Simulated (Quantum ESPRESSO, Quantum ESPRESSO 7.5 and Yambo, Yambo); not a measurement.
## SiSnCl2 (chair-type functionalised monolayer): Bethe-Salpeter spectra with Yambo

Aim: the absorption spectrum of SiSnCl2 (chair-type functionalised monolayer) with electron-hole interaction, and what each part of the kernel does.

Method: PBE and many-body steps on it, plane waves, in Quantum ESPRESSO 7.5 and Yambo 5.3.0.

## 1. The starting structure

The cell holds 4 atoms: 1 Si, 1 Sn and 2 Cl. Cell: a = 4.413 Å, b = 4.413 Å, c = 19.000 Å, α = 90.0°, β = 90.0°, γ = 120.0°. Vacuum lies along c.

As a file:

```cif
data_structure
_symmetry_space_group_name_H-M 'P 1'
_symmetry_Int_Tables_number 1
_cell_length_a 4.4132
_cell_length_b 4.4132
_cell_length_c 19.0000
_cell_angle_alpha 90.000
_cell_angle_beta 90.000
_cell_angle_gamma 120.000
_cell_volume 320.48
loop_
_atom_site_label
_atom_site_type_symbol
_atom_site_fract_x
_atom_site_fract_y
_atom_site_fract_z
_atom_site_occupancy
Si1 Si 0.33333 0.66667 0.52670 1
Sn2 Sn 0.66667 0.33333 0.48789 1
Cl3 Cl 0.33333 0.66667 0.63689 1
Cl4 Cl 0.66667 0.33333 0.36355 1
```

The structure was relaxed with PBE. The runs that relaxed it are not among those shown.

## 2. Empty states on the mesh, 6×6×1 mesh, 110 bands

This step: Quantum ESPRESSO 7.5; DFT, PBE, plane waves, norm-conserving pseudopotentials.

The sums over transitions need many empty states on a uniform mesh; this step solves for them.

Contents of pw.in:

```
&control
  calculation = 'nscf'
  prefix = 'x'
  outdir = 'o'
  pseudo_dir = 'pseudo'
/
&system
  ibrav = 0
  nat = 4
  ntyp = 3
  ecutwfc = 84.0
  nbnd = 110
  force_symmorphic = .true.
/
&electrons
  conv_thr = 1e-9
  electron_maxstep = 80
  diago_full_acc = .true.
  diago_thr_init = 5e-6
/
ATOMIC_SPECIES
  Si 28.085 Si.upf
  Sn 118.71 Sn.upf
  Cl 35.45 Cl.upf
CELL_PARAMETERS angstrom
  4.4132413676 0.0000000001 0.0000000000
  -2.2066206839 3.8219791373 0.0000000000
  0.0000000000 0.0000000000 19.0000000000
ATOMIC_POSITIONS crystal
  Si 0.3333333333 0.6666666667 0.5266985250
  Sn 0.6666666667 0.3333333333 0.4878884819
  Cl 0.3333333333 0.6666666667 0.6368861791
  Cl 0.6666666667 0.3333333333 0.3635478666
K_POINTS automatic
  6 6 1 0 0 0
```

On the command line:

```bash
$ OMP_NUM_THREADS=1 mpirun -n 4 pw.x -nk 4 -in pw.in > pw.out
```

Log:

```text
Program PWSCF v.7.5 starts

     This program is part of the open-source Quantum ESPRESSO suite
     for quantum simulation of materials; please cite
         "P. Giannozzi et al., J. Phys.:Condens. Matter 21 395502 (2009);
         "P. Giannozzi et al., J. Phys.:Condens. Matter 29 465901 (2017);
         "P. Giannozzi et al., J. Chem. Phys. 152 154105 (2020);
     in publications or presentations arising from this work. More details at

     Atomic positions and unit cell read from directory:
     o/x.save/

     Message from routine setup:
[...]
k =-0.0000 0.3849 0.0000 ( 28123 PWs)   bands (ev):

[...]
19.9189  20.4169  20.5003  20.8437  21.1303  21.3883  21.4898  21.5561
    21.8247  21.8341  21.9118  22.0415  22.2377  22.5063  22.8118  22.9129
    22.9912  23.3774  23.3919  23.7580  23.9704  24.2958

          k = 0.0000-0.5774 0.0000 ( 28110 PWs)   bands (ev):

     [... further k-points ...]

     highest occupied, lowest unoccupied level (ev):    -2.3697   -1.8385

     XML data file, pseudopotentials, collected wavefunctions

=------------------------------------------------------------------------------=
   JOB DONE.
=------------------------------------------------------------------------------=
```

Run time: 76 s. Hardware: 4 MPI ranks of Arm Neoverse V2, shared host; peak memory 1.6 GiB; 5.1 min of CPU time.

This step gave:

```
gap                                                           : 0.5312 eV
k of the valence top                                          : 0, 0, 0
k of the conduction bottom                                    : 0, 0, 0
least direct gap                                              : 0.5312 eV
k points computed                                             : 7
lowest point of the top converged band, above the valence top : 25.72 eV
```

On this mesh the gap is 0.531 eV.

The density comes from a self-consistent run that is not shown.

## 3. Conversion and set-up

This step: Yambo 5.3.0; conversion and set-up on PBE, plane waves, norm-conserving pseudopotentials.

The states are converted to the many-body program's format and the q mesh is built.

On the command line:

```bash
$ (cd o/x.save; p2y > p2y.log; mv SAVE ../..); yambo > setup.log
```

Log:

```text
 Yambo, version 5.3.0

 [02] CORE Variables Setup
 =========================

  [02.01] Unit cells
  ==================

  Cell kind             :  HCP
  Atoms in the cell     :  Si  Sn  Cl
  number of Si atoms    :  1
  number of Sn atoms    :  1
  number of Cl atoms    :  2

  List of atomic masses
  Mass of Si    :  28.08500
  Mass of Sn    :  118.7100
  Mass of Cl    :  35.45000

  List of atomic coordinates    : [cc]
  Si1       : -0.54297E-09   4.8150       18.911      order 1
  Sn1       :   4.16991   2.40750  17.51754  order 2
[...]
BZ  Q-points                                      :   36

 K/Q-points units:
 rlu = crystal or reduced units; cc = cartesian coordinates; iku = interal k-units

 Q [1]          [rlu]:  0.000000  0.000000  0.000000
 Q [2]          [rlu]:  0.21422E-16  0.16667       0.0000
 Q [3]          [rlu]:  0.42845E-16  0.33333       0.0000
 Q [4]          [rlu]: -0.64267E-16 -0.50000       0.0000
 Q [5]          [rlu]:  0.166667  0.166667  0.000000
 Q [6]          [rlu]:  0.166667  0.333333  0.000000
 Q [7]          [rlu]:  0.333333  0.333333  0.000000

  [03.01] X indexes
  =================

   [03.01.01] Sigma indexes
   ========================

 [06] Game Over & Game summary
```

## 4. Screening and self-energy, 6×6×1 mesh, 110 bands, screening to 74.8 eV

G0W0 replaces the xc potential by the self-energy, built once from these orbitals. Only a window of levels is corrected, while the sums run over the empty bands that the input names.

This step: G0W0 on PBE, plane waves, norm-conserving pseudopotentials.

Contents of gw1.in:

```
HF_and_locXC
gw0
dyson
ppa
em1d
rim_cut
rim_w
RandQpts= 3000000
RandGvec= 100 RL
CUTGeo= "slab z"
RandGvecW= 9 RL
EXXRLvcs= 84 Ry
VXCRLvcs= 336 Ry
Chimod= "HARTREE"
% BndsRnXp
 1 | 110 |
%
NGsBlkXp= 5.5 Ry
% LongDrXp
 1 | 1 | 0 |
%
% GbndRnge
 1 | 110 |
%
DysSolver= "n"
ExtendOut
PPAPntXp= 27.21138 eV
% QPkrange
 1 | 7 | 17 | 22 |
%
```

On the command line:

```bash
$ OMP_NUM_THREADS=1 mpirun -n 4 yambo -F gw1.in -J gw1 -C gw1 > gw1.log
```

Log:

```text
 Yambo, version 5.3.0

 [02] CORE Variables Setup
 =========================

  [... cell, symmetries and grids as in the set-up ...]

  [02.05] Energies & Occupations
  ==============================

  [X] === General ===
  [X] Electronic Temperature                        :  0.000000  0.000000 [eV K]
  [X] Bosonic    Temperature                        :  0.000000  0.000000 [eV K]
  [X] Finite Temperature mode                       : no
  [X] El. density                                   :  0.12481E+24 [cm-3]
[...]
Sc bands terminator                              : no
  Sx RL components                                 :  28101

  QP @ state[ 1 ] K range                          :   1   7
  QP @ state[ 1 ] b range                          :  17  22
  GF energies kind                                 : Perdew, Burke & Ernzerhof(X)+Perdew, Burke & Ernzerhof(C)
  GF WF`s kind                                     : Perdew, Burke & Ernzerhof(X)+Perdew, Burke & Ernzerhof(C)
  Xs energies kind                                 : Perdew, Burke & Ernzerhof(X)+Perdew, Burke & Ernzerhof(C)
  Xs WF`s kind                                     : Perdew, Burke & Ernzerhof(X)+Perdew, Burke & Ernzerhof(C)

 [14] Game Over & Game summary
```

This step gave:

```
G0W0 gap on the mesh                         : 1.368 eV
starting gap on the mesh                     : 0.5312 eV
k of the valence top                         : 0, 0, 0
k of the conduction bottom                   : 0, 0, 0
least direct G0W0 gap on the computed points : 1.368 eV
```

The gap on the mesh goes from 0.53 eV to 1.37 eV, a correction of +0.84 eV.

The gap opens by 0.837 eV; the next steps shift the empty bands rigidly by 0.837 eV.

## 5. Excitons

Optical absorption needs the electron-hole interaction, solved here in a basis of vertical transitions on the mesh.

This step: Bethe-Salpeter equation on PBE with a scissors shift, plane waves, norm-conserving pseudopotentials.

Contents of bse2.in:

```
optics
bss
bse
em1s
dipoles
rim_cut
rim_w
RandQpts= 3000000
RandGvec= 100 RL
CUTGeo= "slab z"
RandGvecW= 9 RL
Chimod= "HARTREE"
BSKmod= "SEX"
BSEmod= "resonant"
BSSmod= "d"
BSENGexx= 30 Ry
BSENGBlk= 5.5 Ry
% BSEQptR
 1 | 1 |
%
% BSEBands
 14 | 24 |
%
% BEnRange
 0 | 6 | eV
%
% BDmRange
 0.1 | 0.1 | eV
%
BEnSteps= 121
% BLongDir
 1 | 0 | 0 |
%
% BndsRnXs
 1 | 62 |
%
NGsBlkXs= 5.5 Ry
% LongDrXs
 1 | 1 | 0 |
%
% KfnQP_E
 0.837 | 1.0 | 1.0 |
%
WRbsWF
```

On the command line:

```bash
$ OMP_NUM_THREADS=1 mpirun -n 4 yambo -F bse2.in -J bse2 -C bse2 > bse2.log
```

Log:

```text
 Yambo, version 5.3.0

 [02] CORE Variables Setup
 =========================

  [... cell, symmetries and grids as in the set-up ...]

  [02.05] Energies & Occupations
  ==============================

  [X] === General ===
  [X] Electronic Temperature                        :  0.000000  0.000000 [eV K]
  [X] Bosonic    Temperature                        :  0.000000  0.000000 [eV K]
  [X] Finite Temperature mode                       : no
  [X] El. density                                   :  0.12481E+24 [cm-3]
  [X] Fermi Level                                   : -2.369720 [eV]

  [X] === Gaps and Widths ===
  [X] Conduction Band Min                           :  0.531231 [eV]
  [X] Valence Band Max                              :  0.000000 [eV]
  [X] Filled Bands                                  :  20
  [X] Empty Bands                                   :   21  110
  [X] Direct Gap                                    :  0.531231 [eV]
  [X] Direct Gap localized at k                     :  1
  [X] Indirect Gap                                  :  0.531231 [eV]
  [X] Indirect Gap between kpts                     :  1  1
  [X] Last valence band width                       :  1.537876 [eV]
  [X] 1st conduction band width                     :  2.977168 [eV]

 [03] Transferred momenta grid and indexing
 ==========================================

 [BZ sampling] Q-grid is User defined and/or read from the database

 IBZ Q-points                                      :   7
 BZ  Q-points                                      :   36

 K/Q-points units:
 rlu = crystal or reduced units; cc = cartesian coordinates; iku = interal k-units

 Q [1]          [rlu]:  0.000000  0.000000  0.000000
 Q [2]          [rlu]:  0.21422E-16  0.16667       0.0000
 Q [3]          [rlu]:  0.42845E-16  0.33333       0.0000
 Q [4]          [rlu]: -0.64267E-16 -0.50000       0.0000
 Q [5]          [rlu]:  0.166667  0.166667  0.000000
 Q [6]          [rlu]:  0.166667  0.333333  0.000000
 Q [7]          [rlu]:  0.333333  0.333333  0.000000

  [03.01] X + BSE indexes
  =======================

   [03.01.01] Sigma indexes
   ========================

 [04] Coloumb potential Random Integration (RIM)
 ===============================================

 Performing RIM of v_slab

  [04.01] RIM initialization
  ==========================

  * Diagonal components only detected *

  8 x (sBL volume)        :  0.025488 [a.u.]
  sBZ random points       :  3000000
  Points outside the sBZ  :  24001124
  RL volume               :  0.114695 [a.u.]
  Integrated volume       :  0.114689 [a.u.]

  [04.02] RIM integrals
  =====================

  Gamma point sphere radius             :  0.034044 [a.u.]
  Points outside the sphere             :  2398760
  [Int_sBZ(q=0) 1/q^2]*(Vol_sBZ)^(-1/3) =:  7.550839
                                 should be <:  7.795600

  Summary of Coulomb integrals for non-metallic bands |Q|[au] RIM/Bare

  Q [1] 0.100000E-4 0.968603 * Q [2] 0.144991 1.026995
  Q [5] 0.251132 1.032253 * Q [3] 0.289982 1.027927
  Q [6] 0.383610 1.018669 * Q [4] 0.434973 1.015328
  Q [7] 0.502264 1.011388
  Non-periodic chartesian directions : none
  Optical renormalization            :  35.90480 [au]
  Polarizability dimension           : length

 [05] Coloumb potential CutOffslab
 =================================

 Cut directionsZ
 Slab Cutoff:Z
 Symmetry test passed : yes

 [06] External/Internal QP corrections
 =====================================

 [QP_apply] Action to be applied: USER defined scissor

  [06.01]  QP corrections report
  ==============================

  [K+QP] === General ===
  [K+QP] Electronic Temperature                     :  0.000000  0.000000 [eV K]
  [K+QP] Bosonic    Temperature                     :  0.000000  0.000000 [eV K]
  [K+QP] Finite Temperature mode                    : no
  [K+QP] El. density                                :  0.12481E+24 [cm-3]
  [K+QP] Fermi Level                                :  0.000000 [eV]

  [K+QP] === Gaps and Widths ===
[...]
[WARNING] [r,Vnl^pseudo] included in position and velocity dipoles.

  [WARNING] In case H contains other non local terms, these are neglected

 [08] Static Dielectric Matrix
 =============================

 [WR./bse2//ndb.em1s]------------------------------------------------------------
  Brillouin Zone Q/K grids (IBZ/BZ)                :    7   36    7   36
  RL vectors                                       :   32661 [WF]
  Coulomb cutoff potential                         : slab z
  Electronic Temperature                           :  0.000000 [K]
  Bosonic    Temperature                           :  0.000000 [K]
  Static diel. fun.  energies                      : Perdew, Burke & Ernzerhof(X)+Perdew, Burke & Ernzerhof(C)
  wavefunctions                                    : Perdew, Burke & Ernzerhof(X)+Perdew, Burke & Ernzerhof(C)
  Global Gauge                                     : length
  X matrix size                                    :   551
  X band range                                     :    1   62
  X e/h energy range                               : -1.000000 -1.000000 [eV]
  X Time ordering                                  : T
  X Hxc Kernel                                     : HARTREE
  X Drude frequency                                :  0.000000  0.000000
  X poles                                          :  100.0000 [o/o]
  RL vectors in the sum                            :   32661
  [r,Vnl] included                                 : yes
  Field direction                                  :  0.707107E-5  0.707107E-5   0.00000
  BZ energy Double Grid                            : no
  BZ energy DbGd points                            : 0
  BZ Q point size factor                           : -1.000000
  X Optical Averaged directions                    : none

 [09] Bethe Salpeter Equation driver
 ===================================

 [WARNING] Coulomb cutoff at q=0. Default/Suggested Lkind= bar

  [09.01] Bethe Salpeter Equation @q1
  ===================================

   [09.01.01] Transition pre-analysis @q1
   ======================================

   [09.01.02] Transition Groups build-up @q1
   =========================================

   [BSK] Transition groups (total):  14
   [BSK] Size (resonant):  1008
   [BSK]         (total):  1008
   [BSK] N. of matrices :  1

   [09.01.03] Loading Dipoles @q1
   ==============================

   [09.01.04] Independent Particles properties @q1
   ===============================================

   Optical renormalization       :  35.90480 [a.u.]
   Polarizability dimension      : length

   ==========================================================

   [BSE] Exchange components :   6057
   [BSE] Correlation components :   551  1243

    [09.01.05.01] RIM-W interpolation
    =================================

    [WARNING] RIM-W works only for 2D semiconductors with slab cutoff
    Found compatible q grid: 2D
    q_min[ 1 ]:  0.16667      0.20575E-11   0.0000     [rlu]
     0.166667  0.083333  0.000000 [iku]
    q_min[ 2 ]:  0.21422E-16  0.16667       0.0000     [rlu]
    -0.43607E-11  0.16667       0.0000     [iku]
    G-vectors :   9
    G-vectors loaded:   63
    Number of interpolated frequencies:  1

    Evaluating coefficients q = 0

    [09.01.05.02] RIM-W integrals
    =============================

    8 x (sBL volume)        :  0.025488 [a.u.]
    sBZ random points       :  3000000
    Points outside the sBZ  :  24001124
    RL volume               :  0.114695 [a.u.]
    Integrated volume       :  0.114689 [a.u.]

    [09.01.05.03] RIM integrals
    ===========================

    Comparison between head Wc = W - v averages: < Wc > [au] RIM-W/RIM

     < -Wc [Q = 1] > 0.401811E-1 0.189854E-3 * < -Wc [Q = 2] > 0.003600 0.003442
     < -Wc [Q = 3] > 0.625923E-3 0.610817E-3 * < -Wc [Q = 4] > 0.212346E-3 0.209587E-3
     < -Wc [Q = 5] > 0.924877E-3 0.900097E-3 * < -Wc [Q = 6] > 0.303943E-3 0.300369E-3
     < -Wc [Q = 7] > 0.148164E-3 0.147440E-3

    Comparison between head Wc = W - v averages: < Wc > [au] RIM-W/RIM

     < -Wc [G = 1,G`=0] > 0.401811E-1 0.189854E-3 * < -Wc [G = 2,G`=0] >-0.001569 0.000000
     < -Wc [G = 3,G`=0] >-0.001569 0.000000 * < -Wc [G = 4,G`=0] > 0.441790E-4  0.00000
     < -Wc [G = 5,G`=0] > 0.441865E-4  0.00000 * < -Wc [G = 6,G`=0] > 0.222838E-4  0.00000
     < -Wc [G = 7,G`=0] > 0.222820E-4  0.00000 * < -Wc [G = 8,G`=0] > 0.106012E-4  0.00000
     < -Wc [G = 9,G`=0] > 0.106004E-4  0.00000

    [09.01.05.04] Screened interaction header I/O
    =============================================

    [09.01.05.05] Main kernel loop
    ==============================

    [09.01.05.06] Wave-Function Phases
    ==================================

    [BSE] WF phases found       :  74.45887 [o/o]

   [09.01.06] BSE solver(s) @q1
   ============================

   [09.01.07] Diago Solver @q1
   ===========================

 [12] Game Over & Game summary
```

This step gave:

```
transitions in the window                                      : 1008
direct gap of the transition levels                            : 1.368 eV
lowest state                                                   : 0.8914 eV
first strong exciton (over a fiftieth of the strongest listed) : 0.8914 eV
binding of the lowest state below the direct gap               : 0.4768 eV
```

The lowest state lies at 0.891 eV, 0.477 eV under the direct gap.

Lines within 3 meV are set at the lowest of them, and the highest group, which the list may cut short, is left out. Lines of the exciton spectrum (strongest = 100):

```csv
position (eV),lines merged,"strength, relative"
0.891,1,100
0.929,1,60
2.296,1,4.2
2.308,1,6.3
2.351,1,22
2.373,1,10
2.383,1,0.0
2.412,1,0.0
2.444,2,0.0
2.611,3,15
2.770,3,0.0
2.792,2,1.8
2.820,3,1.4
2.862,2,1.8
```

The Im polarisability of the sheet has structure finer than the step of the table below, so its rows give means over 0.2 eV, whole bins alone (the curve runs from 0 to 6 eV). Peaks (eV: height): BSE 0.90: 143, 2.35: 39.1; no electron-hole interaction 1.35: 129, 3.20: 35.9.

Sheet polarisability (bohr); field along x; broadening 0.1 eV; transition window only. Limits: finite bands, cutoff and mesh; no spin-orbit coupling; exciton not shown settled in the k mesh. Im polarisability of the sheet against photon energy; means over each step:

```csv
photon energy (eV),BSE,no electron-hole interaction
0.2,3.10,1.07
0.4,5.96,1.53
0.6,16.1,2.38
0.8,78.4,4.27
1.0,84.3,9.97
1.2,17.5,41.7
1.4,6.66,100
1.6,3.98,24.7
1.8,3.46,7.63
2.0,5.04,3.97
2.2,17.1,2.88
2.4,30.4,2.94
2.6,17.9,5.06
2.8,9.42,17.9
3.0,3.87,20.5
3.2,2.26,29.9
3.4,2.93,12.5
3.6,3.23,4.02
3.8,6.84,2.44
4.0,5.32,2.70
4.2,3.03,5.35
4.4,2.37,6.65
4.6,1.68,7.13
4.8,2.44,4.65
5.0,5.40,2.87
5.2,5.01,2.85
5.4,2.22,2.92
5.6,1.49,3.46
5.8,0.980,6.40
```

[end of part 1 of 3]

[Paths, hosts, dates, memory and timing lines, banners, echoed tables and standing remarks are left out of the program output.]

[Logs are printed without paths, hosts, clocks, repeated set-up lines and the standing remarks that a program may print on its own settings, such as how far it seeks lower states.]

[Runs of the session that timed out or met a known fault of the program may be left out.]

[Hosts, paths, dates, database ids (printed as entryN), source tags and the programs' standing remarks are cut or masked in the printed files.]
